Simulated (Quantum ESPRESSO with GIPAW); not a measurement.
**Solid-state NMR of ZnH4C4I2N2 by GIPAW**

Wanted: NMR shieldings for each site of ZnH4C4I2N2.

Main program and level: Quantum ESPRESSO with GIPAW 8.0dev (patched build); DFT, PBEsol, plane-wave PAW (pslibrary 1.0.0 recipes), scalar-relativistic, GIPAW; a patched development version of the program.

## (1) Starting point

Symmetry: P2_1/m, No. 11, monoclinic system. The conventional cell has a = 6.311 Å, b = 9.898 Å, c = 7.438 Å, α = 90.00°, β = 109.87°, γ = 90.00°. I has 1 Zn at 2.52 Å nearest. Nearest to Zn lie 2 N at 2.06 Å and 2 I at 2.52 Å. Nearest to N lie 2 C at 1.34 Å and 1 Zn at 2.06 Å and 2 H at 2.09 Å. Nearest to C lie 1 H at 1.10 Å and 1 N at 1.34 Å and 1 C at 1.39 Å. C has 1 H at 1.10 Å and 1 N at 1.34 Å and 1 C at 1.39 Å nearest. Farther neighbours and most contacts between anions are not listed.

The cell is an entry of the Crystallography Open Database; it need not be the form that is stable at ambient conditions.

This structure had its atoms relaxed beforehand (DFT, PBEsol, plane-wave PAW (pslibrary 1.0.0 recipes), Quantum ESPRESSO with GIPAW), starting from the database entry, since shieldings follow bond lengths closely.

## (2) The SCF step

The shielding is a linear response of the occupied states, which this run provides. It is converged far beyond what an energy needs, since the response uses the wavefunctions themselves. A few empty states are carried so that the solver misses no level; the response is solved without them. The mesh has a spacing of 0.30 Å⁻¹ at most. The PAW files were made with ld1.x from the pslibrary 1.0.0 recipes, with GIPAW reconstruction switched on.

Input file run_scf.py:

```python
from ase import Atoms
from ase.calculators.espresso import Espresso, EspressoProfile

atoms = Atoms(
    ['I', 'I', 'I', 'I', 'Zn', 'Zn', 'N', 'N', 'N', 'N', 'C', 'C', 'C', 'C', 'C', 'C', 'C', 'C', 'H', 'H', 'H', 'H', 'H', 'H', 'H', 'H'],
    cell=[
        [6.31130000, 0.00000000, 0.00000000],
        [0.00000000, 9.89800000, 0.00000000],
        [-2.52820286, 0.00000000, 6.99514362],
    ],
    scaled_positions=[
        [0.63851583, 0.75000000, 0.88822770],
        [0.36148417, 0.25000000, 0.11177230],
        [0.28403646, 0.75000000, 0.26936520],
        [0.71596354, 0.25000000, 0.73063480],
        [0.64626948, 0.75000000, 0.55130630],
        [0.35373052, 0.25000000, 0.44869370],
        [0.14711847, 0.40421832, 0.47642884],
        [0.85288153, 0.90421832, 0.52357116],
        [0.85288153, 0.59578168, 0.52357116],
        [0.14711847, 0.09578168, 0.47642884],
        [0.19045194, 0.46857912, 0.64362386],
        [0.80954806, 0.96857912, 0.35637614],
        [0.80954806, 0.53142088, 0.35637614],
        [0.19045194, 0.03142088, 0.64362386],
        [0.95802657, 0.43531745, 0.33254131],
        [0.04197343, 0.93531745, 0.66745869],
        [0.04197343, 0.56468255, 0.66745869],
        [0.95802657, 0.06468255, 0.33254131],
        [0.34620961, 0.44223753, 0.75945209],
        [0.65379039, 0.94223753, 0.24054791],
        [0.65379039, 0.55776247, 0.24054791],
        [0.34620961, 0.05776247, 0.75945209],
        [0.92568412, 0.38360269, 0.19548872],
        [0.07431588, 0.88360269, 0.80451128],
        [0.07431588, 0.61639731, 0.80451128],
        [0.92568412, 0.11639731, 0.19548872],
    ],
    pbc=True,
)
atoms.calc = Espresso(
    profile=EspressoProfile(command='mpirun -np 4 pw.x -nk 4', pseudo_dir='./'),
    pseudopotentials={
        'I': 'I.pbesol-n-kjpaw_psl.1.0.0-gipaw.UPF',
        'Zn': 'Zn.pbesol-dn-kjpaw_psl.1.0.0-gipaw.UPF',
        'N': 'N.pbesol-n-kjpaw_psl.1.0.0-gipaw.UPF',
        'C': 'C.pbesol-n-kjpaw_psl.1.0.0-gipaw.UPF',
        'H': 'H.pbesol-kjpaw_psl.1.0.0-gipaw.UPF',
    },
    input_data={
        'control': {'calculation': 'scf', 'prefix': 'x', 'outdir': './tmp/'},
        'system': {'ecutwfc': 55, 'ecutrho': 340, 'nbnd': 60},
        'electrons': {'conv_thr': 1.0e-10, 'mixing_beta': 0.7, 'electron_maxstep': 100},
    },
    kpts=(4, 3, 3),
    koffset=(1, 1, 1),
)
print('energy', atoms.get_potential_energy(), 'eV')
```

ASE writes espresso.pwi from it and starts pw.x, whose log goes to espresso.pwo.

Started as:

```sh
$ python run_scf.py
```

The log of the run:

```text
Warning: card &CELL ignored
Warning: card &FCP ignored
Warning: card &RISM ignored
[...]
as large as its charge; the limit is 4.5
     Functions over the limit replaced by smooth ones with the moment of the charge, as mend_augmentation asks: 1
[...]
as large as its charge; the limit is 4.5
     Functions over the limit replaced by smooth ones with the moment of the charge, as mend_augmentation asks: 2
     This moves results (see INPUT_PW). Waves and levels in the save fit builds from 8.0dev_s219 on
     using ibrav=0 with symmetry is DISCOURAGED, use correct ibrav instead

     bravais-lattice index     =            0
     lattice parameter (alat)  =      11.9266  a.u.
     unit-cell volume          =    2948.8964 (a.u.)^3
     number of atoms/cell      =           26
     number of atomic types    =            5
     number of electrons       =       112.00
     number of Kohn-Sham states=           60
     kinetic-energy cutoff     =      55.0000  Ry
     charge density cutoff     =     340.0000  Ry
     scf convergence threshold =      1.0E-10
     mixing beta               =       0.7000
     number of iterations used =            8  plain     mixing
     Exchange-correlation= SLA-PW-PSX-PSC
                           (   1   4  10   8   0   0   0)
[...]
I                 7.00   126.90447     I ( 1.00)
     Zn               12.00    65.38000     Zn( 1.00)
     N                 5.00    14.00700     N ( 1.00)
     C                 4.00    12.01100     C ( 1.00)
     H                 1.00     1.00800     H ( 1.00)

      4 Sym. Ops., with inversion, found ( 2 have fractional translation)
[...]
number of k points=    12
[...]
Dense  grid:   312117 G-vectors     FFT dimensions: (  72, 120,  90)

     Smooth grid:   162551 G-vectors     FFT dimensions: (  60,  90,  72)

     Check: negative core charge=   -0.000004

     Initial potential from superposition of free atoms

     starting charge     111.9923, renormalised to     112.0000
     Starting wfcs are   90 randomized atomic wfcs

     Self-consistent Calculation

     iteration #  1     ecut=    55.00 Ry     beta= 0.70
     Davidson diagonalization with overlap
     ethr =  1.00E-02,  avg # of iterations =  2.0

     total energy              =   -2238.69081413 Ry
     estimated scf accuracy    <       1.64842212 Ry

     iteration #  2     ecut=    55.00 Ry     beta= 0.70
     Davidson diagonalization with overlap
     ethr =  1.47E-03,  avg # of iterations =  2.1

     total energy              =   -2238.97363762 Ry
     estimated scf accuracy    <       0.50847490 Ry

     iteration #  3     ecut=    55.00 Ry     beta= 0.70
     Davidson diagonalization with overlap
     ethr =  4.54E-04,  avg # of iterations =  2.1

     total energy              =   -2239.09637687 Ry
     estimated scf accuracy    <       0.05703767 Ry

[...]
total energy              =   -2239.11019225 Ry
[...]
iteration # 11     ecut=    55.00 Ry     beta= 0.70
     Davidson diagonalization with overlap
     ethr =  4.68E-12,  avg # of iterations =  3.4

     total energy              =   -2239.11019225 Ry
     estimated scf accuracy    <          3.4E-10 Ry

     iteration # 12     ecut=    55.00 Ry     beta= 0.70
     Davidson diagonalization with overlap
     ethr =  3.00E-13,  avg # of iterations =  4.6

     The highest empty levels of an scf can be off by 1 eV or more

     End of self-consistent calculation
     [one-electron energies left out]

     highest occupied, lowest unoccupied level (ev):     1.6585    3.3627

!    total energy              =   -2239.11019225 Ry
     total all-electron energy =    -65139.618179 Ry
     estimated scf accuracy    <          9.5E-11 Ry

     The total energy is the sum of the following terms:
     one-electron contribution =    -482.85725740 Ry
     hartree contribution      =     302.25096439 Ry
     xc contribution           =    -220.61980671 Ry
     ewald contribution        =    -211.89861635 Ry
     one-center paw contrib.   =   -1625.98547618 Ry

     convergence has been achieved in  12 iterations
[...]
JOB DONE.
```

It took 2.9 min on 4 MPI ranks of Arm Neoverse V1, shared host; peak memory 2.4 GiB; 12 min of CPU time.

It converged in 12 cycles to an estimated accuracy of 9e-11 Ry, on 12 irreducible k-points.

## (3) GIPAW: job nmr

The job finds the current that a weak uniform field induces (applied as a long wave, q_gipaw) and the field that this current makes at each nucleus. On atoms with p or d valence electrons much of the paramagnetic part arises close to the nucleus, where the PAW partial waves rebuild the true states. pawproj makes the reconstruction use the PAW data sets' own projectors.

Input file nmr.in:

```
&inputgipaw
  job = 'nmr'
  prefix = 'x'
  tmp_dir = './tmp/'
  restart_mode = 'from_scratch'
  verbosity = 'low'
  q_gipaw = 0.01
  spline_ps = .true.
  conv_threshold = 1.0d-11
  use_nmr_macroscopic_shape = .false.
  pawproj(1) = .true.
  pawproj(2) = .true.
  pawproj(3) = .true.
  pawproj(4) = .true.
  pawproj(5) = .true.
/
```

Started as:

```sh
$ mpirun -np 4 gipaw.x -in nmr.in > nmr.out
```

The log of the run:

```text
[banner, memory and clock lines left out]
[a note of our patched build left out]

     Parallelizing q-star over 1 images

     IMPORTANT: XC functional enforced from input :
     Exchange-correlation= PBESOL
                           (   1   4  10   8   0   0   0)
     Any further DFT definition will be discarded
     Please, verify this is what you really want

     In I.pbesol-n-kjpaw_psl.1.0.0-gipaw.UPF the largest augmentation function (projectors 1 and 4, L = 1) is 6.5 times
     as large as its charge; the limit is 4.5
     Functions over the limit replaced by smooth ones with the moment of the charge, as in the saved run: 1

     In N.pbesol-n-kjpaw_psl.1.0.0-gipaw.UPF the largest augmentation function (projectors 1 and 4, L = 1) is 9.4 times
     as large as its charge; the limit is 4.5
     Functions over the limit replaced by smooth ones with the moment of the charge, as in the saved run: 2

     Check: negative core charge=   -0.000004
[...]
projs nearly linearly dependent: l=0  n1,n2= 1, 2  s=  0.99970544
[...]
alpha_pv=     40.6494 eV

     spline_ps is .false., expect some extrapolation errors

     q-space interpolation up to    66.00 Rydberg

     GIPAW job: nmr
     NMR macroscopic correction: no
[...]
Computing the magnetic susceptibility     isolve=0    ethr=  0.1000E-10
     Starting from scratch
     k-point #    1 of    12      pool #  1    cpu time:       3.6
[...]
End of magnetic susceptibility calculation

     f-sum rule (1st term):
          -100.6683          0.0000         -0.0038
             0.0000       -100.6766          0.0000
            -0.0052          0.0000       -100.6995

     f-sum rule (2nd term):
            -0.7710          0.0000          0.0013
             0.0000         -0.7607          0.0000
             0.0015          0.0000         -0.7378

     f-sum rule (should be  -101.4362):
          -101.4394          0.0000         -0.0025
             0.0000       -101.4373          0.0000
            -0.0037          0.0000       -101.4373

[... susceptibilities left out ...]
     Contributions to the NMR chemical shifts: -------------------------------

     Macroscopic shape contribution in ppm:                    0.00
             0.0000          0.0000          0.0000
             0.0000          0.0000          0.0000
             0.0000          0.0000          0.0000

     Core contribution in ppm:

     Atom  1  I   pos: (  0.282706  1.176224  0.984469)  core sigma:        5695.55
     Atom  2  I   pos: (  0.316710  0.392075  0.123883)  core sigma:        5695.55
     Atom  3  I   pos: (  0.176133  1.176224  0.298552)  core sigma:        5695.55
     Atom  4  I   pos: (  0.423283  0.392075  0.809801)  core sigma:        5695.55
     Atom  5  Zn  pos: (  0.425425  1.176224  0.611042)  core sigma:        2274.59
     Atom  6  Zn  pos: (  0.173991  0.392075  0.497311)  core sigma:        2274.59
     Atom  7  N   pos: ( -0.043731  0.633935  0.528051)  core sigma:         235.22
     Atom  8  N   pos: (  0.643148  1.418084  0.580301)  core sigma:         235.22
     Atom  9  N   pos: (  0.643148  0.934363  0.580301)  core sigma:         235.22
     Atom 10  N   pos: ( -0.043731  0.150214  0.528051)  core sigma:         235.22
     Atom 11  C   pos: ( -0.067373  0.734872  0.713362)  core sigma:         199.99
     Atom 12  C   pos: (  0.666790  1.519021  0.394990)  core sigma:         199.99
     Atom 13  C   pos: (  0.666790  0.833426  0.394990)  core sigma:         199.99
     Atom 14  C   pos: ( -0.067373  0.049277  0.713362)  core sigma:         199.99
     Atom 15  C   pos: (  0.824816  0.682708  0.368573)  core sigma:         199.99
     Atom 16  C   pos: ( -0.225400  1.466857  0.739779)  core sigma:         199.99
     Atom 17  C   pos: ( -0.225400  0.885591  0.739779)  core sigma:         199.99
     Atom 18  C   pos: (  0.824816  0.101442  0.368573)  core sigma:         199.99
     Atom 19  H   pos: (  0.041986  0.693560  0.841740)  core sigma:           0.00
     Atom 20  H   pos: (  0.557431  1.477709  0.266612)  core sigma:           0.00
     Atom 21  H   pos: (  0.557431  0.874738  0.266612)  core sigma:           0.00
     Atom 22  H   pos: (  0.041986  0.090589  0.841740)  core sigma:           0.00
     Atom 23  H   pos: (  0.847375  0.601603  0.216670)  core sigma:           0.00
     Atom 24  H   pos: ( -0.247958  1.385752  0.891682)  core sigma:           0.00
     Atom 25  H   pos: ( -0.247958  0.966695  0.891682)  core sigma:           0.00
     Atom 26  H   pos: (  0.847375  0.182546  0.216670)  core sigma:           0.00

     Bare contribution in ppm:

     Atom  1  I   pos: (  0.282706  1.176224  0.984469)  bare sigma:          52.20
[...]
Atom  2  I   pos: (  0.316710  0.392075  0.123883)  bare sigma:          52.20
[...]
Atom  3  I   pos: (  0.176133  1.176224  0.298552)  bare sigma:          57.02
[...]
Atom  4  I   pos: (  0.423283  0.392075  0.809801)  bare sigma:          57.02
[...]
Atom  5  Zn  pos: (  0.425425  1.176224  0.611042)  bare sigma:          36.62
[...]
Atom  6  Zn  pos: (  0.173991  0.392075  0.497311)  bare sigma:          36.62
[...]
Atom 12  C   pos: (  0.666790  1.519021  0.394990)  para_lq sigma:         -26.77
[...]
Atom 13  C   pos: (  0.666790  0.833426  0.394990)  para_lq sigma:         -26.77
[...]
Atom 14  C   pos: ( -0.067373  0.049277  0.713362)  para_lq sigma:         -26.77
[...]
Atom 15  C   pos: (  0.824816  0.682708  0.368573)  para_lq sigma:         -26.74
[...]
Atom 16  C   pos: ( -0.225400  1.466857  0.739779)  para_lq sigma:         -26.74
[...]
Atom 17  C   pos: ( -0.225400  0.885591  0.739779)  para_lq sigma:         -26.74
[...]
Atom 18  C   pos: (  0.824816  0.101442  0.368573)  para_lq sigma:         -26.74
[...]
Atom 19  H   pos: (  0.041986  0.693560  0.841740)  para_lq sigma:           0.00
[...]
Atom 20  H   pos: (  0.557431  1.477709  0.266612)  para_lq sigma:           0.00
[...]
Atom 21  H   pos: (  0.557431  0.874738  0.266612)  para_lq sigma:           0.00
[...]
Atom 22  H   pos: (  0.041986  0.090589  0.841740)  para_lq sigma:           0.00
[...]
Atom 23  H   pos: (  0.847375  0.601603  0.216670)  para_lq sigma:           0.00
[...]
Atom 24  H   pos: ( -0.247958  1.385752  0.891682)  para_lq sigma:           0.00
[...]
Atom 25  H   pos: ( -0.247958  0.966695  0.891682)  para_lq sigma:           0.00
[...]
Atom 26  H   pos: (  0.847375  0.182546  0.216670)  para_lq sigma:           0.00
[...]
Total NMR chemical shifts in ppm: ---------------------------------------
     (adopting the Simpson convention for anisotropy and asymmetry)-----------

     Atom  1  I   pos: (  0.282706  1.176224  0.984469)  Total sigma:        4542.03
          4402.1325         -0.0000         76.8791
             0.0000       4599.3130          0.0000
            97.9876          0.0000       4624.6539

     I       1    anisotropy:   -255.22    eta:    0.3267
[...]
Atom  2  I   pos: (  0.316710  0.392075  0.123883)  Total sigma:        4542.03
[... its tensor is left out ...]
     Atom  3  I   pos: (  0.176133  1.176224  0.298552)  Total sigma:        4802.73
          4858.9108         -0.0000         24.5035
             0.0000       4864.0068         -0.0000
           -35.0158          0.0000       4685.2781

     I       3    anisotropy:   -176.42    eta:    0.0420
[...]
Atom  4  I   pos: (  0.423283  0.392075  0.809801)  Total sigma:        4802.73
[... its tensor is left out ...]
     Atom  5  Zn  pos: (  0.425425  1.176224  0.611042)  Total sigma:        1305.36
          1259.9431          0.0000         77.7192
            -0.0000       1084.1446          0.0000
            70.9881          0.0000       1571.9850

     Zn      5    anisotropy:    425.16    eta:    0.5609
[...]
Atom  6  Zn  pos: (  0.173991  0.392075  0.497311)  Total sigma:        1305.36
[... its tensor is left out ...]
     Atom  7  N   pos: ( -0.043731  0.633935  0.528051)  Total sigma:         -60.20
           -14.5074        201.7223       -115.9329
           191.5152         45.3387       -122.1581
          -105.1675       -108.5585       -211.4312

     N       7    anisotropy:    491.50    eta:    0.2525
[...]
Atom  8  N   pos: (  0.643148  1.418084  0.580301)  Total sigma:         -60.20
[... its tensor is left out ...]
     Atom  9  N   pos: (  0.643148  0.934363  0.580301)  Total sigma:         -60.20
[... its tensor is left out ...]
     Atom 10  N   pos: ( -0.043731  0.150214  0.528051)  Total sigma:         -60.20
[... its tensor is left out ...]
     Atom 11  C   pos: ( -0.067373  0.734872  0.713362)  Total sigma:          12.74
            25.3153         71.1562        -61.7218
            74.2596         62.8930        -29.1693
           -58.1046        -29.6926        -49.9973

     C      11    anisotropy:    189.05    eta:    0.5344
[...]
Atom 12  C   pos: (  0.666790  1.519021  0.394990)  Total sigma:          12.74
[... its tensor is left out ...]
     Atom 13  C   pos: (  0.666790  0.833426  0.394990)  Total sigma:          12.74
[... its tensor is left out ...]
     Atom 14  C   pos: ( -0.067373  0.049277  0.713362)  Total sigma:          12.74
[... its tensor is left out ...]
     Atom 15  C   pos: (  0.824816  0.682708  0.368573)  Total sigma:          13.93
            53.8585         61.0658        -23.5187
            77.1491         48.1394        -53.4552
           -32.8730        -50.7856        -60.2085

     C      15    anisotropy:    183.90    eta:    0.5521
[...]
Atom 16  C   pos: ( -0.225400  1.466857  0.739779)  Total sigma:          13.93
[... its tensor is left out ...]
     Atom 17  C   pos: ( -0.225400  0.885591  0.739779)  Total sigma:          13.93
[... its tensor is left out ...]
     Atom 18  C   pos: (  0.824816  0.101442  0.368573)  Total sigma:          13.93
[... its tensor is left out ...]
     Atom 19  H   pos: (  0.041986  0.693560  0.841740)  Total sigma:          12.69
            11.6299         -4.0332         -1.3710
            -1.5200         13.7566          0.9317
            -0.9250          1.8021         12.6730

     H      19    anisotropy:      5.71    eta:    0.5647
[...]
Atom 20  H   pos: (  0.557431  1.477709  0.266612)  Total sigma:          12.69
[... its tensor is left out ...]
     Atom 21  H   pos: (  0.557431  0.874738  0.266612)  Total sigma:          12.69
[... its tensor is left out ...]
     Atom 22  H   pos: (  0.041986  0.090589  0.841740)  Total sigma:          12.69
[... its tensor is left out ...]
     Atom 23  H   pos: (  0.847375  0.601603  0.216670)  Total sigma:          13.18
            15.0419         -3.7690          2.3401
            -2.7006         11.4137         -1.3709
             2.6266          0.6909         13.0943

     H      23    anisotropy:      7.29    eta:    0.6279
[...]
Atom 24  H   pos: ( -0.247958  1.385752  0.891682)  Total sigma:          13.18
[... its tensor is left out ...]
     Atom 25  H   pos: ( -0.247958  0.966695  0.891682)  Total sigma:          13.18
[... its tensor is left out ...]
     Atom 26  H   pos: (  0.847375  0.182546  0.216670)  Total sigma:          13.18
[... its tensor is left out ...]
```

Elapsed: 61 min, on 4 MPI ranks; peak memory 1.4 GiB.

(Continued in part 2 of 2.)

[Banner, clock, file and message-heading lines were taken out of the pw.x and gipaw.x logs.]

[Logs are printed without paths, hosts, clocks, repeated set-up lines and the standing remarks that a program may print on its own settings, such as how far it seeks lower states.]

[Hosts, paths, dates, database ids (printed as entryN), source tags and the programs' standing remarks are cut or masked in the printed files.]

[Where no reference line passes its bar on scatter, no shift is given, so a measured shift of this compound may stand uncompared.]
